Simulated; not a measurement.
# Ionisation potential and electron affinity of Ge2WN4 (monolayer), part 2 of 2

Aim: where the band edges of Ge2WN4 (monolayer) lie below the vacuum, level by level.

Density functionals and G0W0, plane waves, PAW, Coulomb interaction cut off across the vacuum. Known limits of the many-body steps: not at the basis limit; coarse mesh for a sheet; no spin-orbit coupling.

So far. Step 4 (PBE0, 6×6×1 mesh): The gap stands +1.02 eV against PBE. Step 5 (G0W0@PBE, 89 bands, 6×6×1 mesh): The gap on the mesh goes from 1.31 eV to 2.00 eV, a correction of +0.69 eV. Between the two edge states, bare exchange in place of the xc potential would open the gap by 4.09 eV, and correlation takes back 3.41 eV. The start differs from the 1.26 eV found before because this mesh misses an edge.

## (6) G0W0@PBE, 197 bands, 6×6×1 mesh

Level of this step: G0W0 on PBE, plane waves, PAW; PAW set soft_1.

Another rung: the empty bands reach about as high as the screening cutoff, so the two stay in balance.

Contents of input.yaml:

```yaml
crystal:
  lattice:
    - [3.0225679901, 0.0, 0.0]
    - [-1.511283995, 2.6176206641, 0.0]
    - [0.0, 0.0, 38.0]
  atoms:
    - { symbol: W, position: [0.0, 0.0, 0.5] }
    - { symbol: "N", position: [0.3333333333, 0.6666666667, 0.5320268673] }
    - { symbol: "N", position: [0.3333333333, 0.6666666667, 0.4679731327] }
    - { symbol: Ge, position: [0.3333333333, 0.6666666667, 0.5814330809] }
    - { symbol: Ge, position: [0.3333333333, 0.6666666667, 0.4185669191] }
    - { symbol: "N", position: [0.6666666667, 0.3333333333, 0.5976206751] }
    - { symbol: "N", position: [0.6666666667, 0.3333333333, 0.4023793249] }
  periodic: [true, true, false]
kpoints:
  mp_grid: { grid: [6, 6, 1] }
hamiltonian:
  xc: pbe
  pseudopotentials: { kind: paw, paw: { folder: soft_1 } }
scf:
  occupations: { method: fixed }
gw:
  n_empty_bands: 166
  ecut_chi: 39.0
  qp_bands: [v2, c2]
  qp_kpoints: band_edges
  screening: { model: contour_deformation }
```

Started as:

```bash
$ dft run input.yaml --threads 4 --pin off --max-ram 17510MiB --backend cpu --events-out ev --progress --plain --runs-dir out
```

Numbers of over 12 decimals in the logs are rounded to 6 here.

The log of the run:

```text
[...]
Crystal: 7 atoms, lattice volume = 300.654 Å³
Basis set: ecut = 420 eV, 5767 PW (Γ)
Bands: 38, of which v1, the nominal top of the filled ones, is band 31 counted from 1 (30 counted from 0)
Symmetry: 12 space group operations
[...]
k-points: 7 of 36 (time reversal used)
[...]
1    33     -2.7778   -12.6280    -4.0456   -17.8543  0.7711    -1.5388    -1.5971  root
[...]
6    30     -7.9054   -21.3675     3.9731   -17.0943  0.7379    -8.2074    -8.2054  root
     6    31     -5.8926   -20.3680     1.2790   -19.4145  0.7617    -5.5689    -5.5671  root
     6    32     -4.0454   -16.4832    -2.8288   -20.3210  0.7605    -3.0046    -3.0364  root
     6    33     -1.7396   -14.7227    -4.3786   -20.3508  0.7509    -0.4221    -0.4900  root
[key lines of the parts left out:]
SCF converged after 11 iterations
Free energy (F): -20513.381529 eV
Fermi energy:    -5.360354 eV
```

It took 69 s on 4 threads of Arm Neoverse V1, shared host; peak memory 1.6 GiB; 4.4 min of CPU time.

Numbers from this step:

```yaml
bands_summed: 197
plane_waves_in_the_screening_matrix: 189
g0w0_gap_on_the_mesh: 1.920 eV
k_of_the_valence_top: 0, 0, 0
k_of_the_conduction_bottom: 0.3333, 0.3333, 0
starting_gap_on_the_mesh: 1.315 eV
least_direct_g0w0_gap_on_the_computed_points: 2.531 eV
```

Against the run with 6×6×1 mesh, 58 empty bands, screening to 19.5 eV, PAW set soft_1 files, the gap moves by −0.08 eV.

## (7) G0W0@PBE, 388 bands, 6×6×1 mesh

Changes to input.yaml since step 6:

```diff
@@ -21,5 +21,6 @@
   occupations: { method: fixed }
+  convergence: { dr2_threshold: 1.0e-10 }
 gw:
-  n_empty_bands: 166
-  ecut_chi: 39.0
+  n_empty_bands: 357
+  ecut_chi: 65.0
   qp_bands: [v2, c2]
```

The log of the run:

```text
[...]
Crystal: 7 atoms, lattice volume = 300.654 Å³
Basis set: ecut = 420 eV, 5767 PW (Γ)
Bands: 38, of which v1, the nominal top of the filled ones, is band 31 counted from 1 (30 counted from 0)
Symmetry: 12 space group operations
[...]
k-points: 7 of 36 (time reversal used)
[...]
1    33     -2.7779   -12.6282    -4.2468   -17.8545  0.7656    -1.7651    -1.7984  root
[...]
6    30     -7.9055   -21.3675     3.8005   -17.0943  0.7323    -8.3840    -8.3781  root
     6    31     -5.8928   -20.3680     0.9936   -19.4145  0.7557    -5.8528    -5.8527  root
     6    32     -4.0456   -16.4833    -3.1064   -20.3211  0.7543    -3.3008    -3.3142  root
     6    33     -1.7398   -14.7228    -4.6428   -20.3509  0.7462    -0.7190    -0.7545  root
[key lines of the parts left out:]
SCF converged after 13 iterations
Free energy (F): -20513.381529 eV
Fermi energy:    -5.360528 eV
```

Wall time 4.2 min (4 threads); peak memory 3.4 GiB; 16 min of CPU time.

Numbers from this step:

```
bands summed                                 : 388
plane waves in the screening matrix          : 295
G0W0 gap on the mesh                         : 1.882 eV
k of the valence top                         : 0, 0, 0
k of the conduction bottom                   : 0.3333, 0.3333, 0
starting gap on the mesh                     : 1.315 eV
least direct G0W0 gap on the computed points : 2.538 eV
```

Against the run with 6×6×1 mesh, 166 empty bands, screening to 39 eV, PAW set soft_1 files, the gap moves by −0.04 eV.

## (8) G0W0@PBE, 688 bands, 6×6×1 mesh

Changes to input.yaml since step 7:

```diff
@@ -21,6 +21,5 @@
   occupations: { method: fixed }
-  convergence: { dr2_threshold: 1.0e-10 }
 gw:
-  n_empty_bands: 357
-  ecut_chi: 65.0
+  n_empty_bands: 657
+  ecut_chi: 97.5
   qp_bands: [v2, c2]
```

The log of the run:

```text
[...]
Crystal: 7 atoms, lattice volume = 300.654 Å³
Basis set: ecut = 420 eV, 5767 PW (Γ)
Bands: 38, of which v1, the nominal top of the filled ones, is band 31 counted from 1 (30 counted from 0)
Symmetry: 12 space group operations
[...]
k-points: 7 of 36 (time reversal used)
[...]
1    33     -2.7778   -12.6280    -4.4064   -17.8543  0.7621    -1.9365    -1.9579  root
[...]
6    30     -7.9054   -21.3675     3.6209   -17.0943  0.7293    -8.5701    -8.5577  root
     6    31     -5.8926   -20.3680     0.7728   -19.4145  0.7527    -6.0739    -6.0733  root
     6    32     -4.0454   -16.4832    -3.2976   -20.3210  0.7500    -3.4985    -3.5052  root
     6    33     -1.7396   -14.7227    -4.8448   -20.3508  0.7432    -0.9344    -0.9563  root
[key lines of the parts left out:]
SCF converged after 11 iterations
Free energy (F): -20513.381529 eV
Fermi energy:    -5.360354 eV
```

The job ended after 17 min (4 threads; peak memory 7.5 GiB).

Numbers from this step:

| Quantity | Value |
| --- | --- |
| bands summed | 688 |
| plane waves in the screening matrix | 703 |
| G0W0 gap on the mesh | 1.896 eV |
| k of the valence top | 0, 0, 0 |
| k of the conduction bottom | 0.3333, 0.3333, 0 |
| starting gap on the mesh | 1.315 eV |
| least direct G0W0 gap on the computed points | 2.568 eV |

Against the run with 6×6×1 mesh, 357 empty bands, screening to 65 eV, PAW set soft_1 files, the gap moves by +0.014 eV.

## (9) Edges on one scale

Energies in eV below the vacuum level of the top face. Times are wall times on 4 threads of Arm Neoverse V1, shared host, good to a factor of about two.

```csv
level,mesh,ionisation potential,electron affinity,difference,time
PBE,9×9×1,5.30,4.03,1.26,12 s
HSE06,6×6×1,5.68,4.04,1.64,1.7 min
PBE0,6×6×1,6.01,3.73,2.28,1.8 min
"G0W0@PBE, 89 bands",6×6×1,4.67,2.67,2.00,28 s
"G0W0@PBE, 197 bands",6×6×1,4.96,3.04,1.92,69 s
"G0W0@PBE, 388 bands",6×6×1,5.20,3.31,1.88,4.2 min
"G0W0@PBE, 688 bands",6×6×1,5.40,3.51,1.90,17 min
```

## (10) Results

| Property | Result |
| --- | --- |
| PBE | IP 5.30 eV, EA 4.03 eV |
| HSE06 | IP 5.68 eV, EA 4.04 eV |
| PBE0 | IP 6.01 eV, EA 3.73 eV |
| G0W0@PBE, 688 bands (short of the band limit) | IP 5.40 eV, EA 3.51 eV |
| estimated G0W0 limit | IP 5.67 eV, EA 3.75 eV |
| known limits | not at the basis limit; coarse mesh for a sheet; no spin-orbit coupling |

What this shows: From 89 to 688 bands the ionisation potential grows by +0.73 eV while the gap changes by −0.11 eV. A line in one over the bands estimates limits of 5.67 eV and 3.75 eV; the pair below gives 5.44 eV for the first, so the estimate is still climbing and is likely low. The 6×6×1 mesh misses a band edge: over a band path and the mesh of a run apart the PBE gap is 1.26 eV, so the G0W0 gap over the zone may lie about 0.05 eV below its value on the mesh. Absolute G0W0 levels, the valence edge above all, usually converge more slowly with bands than the gap, and all values hold for this one mesh. The mesh in the plane is coarse for a sheet; gap and any exciton binding can still move on denser ones. The many-body steps are scalar-relativistic: spin-orbit coupling is not in them.

[Paths, hosts, dates, memory and timing lines, banners, echoed tables and standing remarks are left out of the program output.]

[Logs are printed without paths, hosts, clocks, repeated set-up lines and the standing remarks that a program may print on its own settings, such as how far it seeks lower states.]

[Runs of the session that timed out or met a known fault of the program may be left out.]

[Cells called generated may have been cut or substituted from an entry of the Crystallography Open Database or the Materials Project.]

[Hosts, paths, dates, database ids (printed as entryN), source tags and the programs' standing remarks are cut or masked in the printed files.]
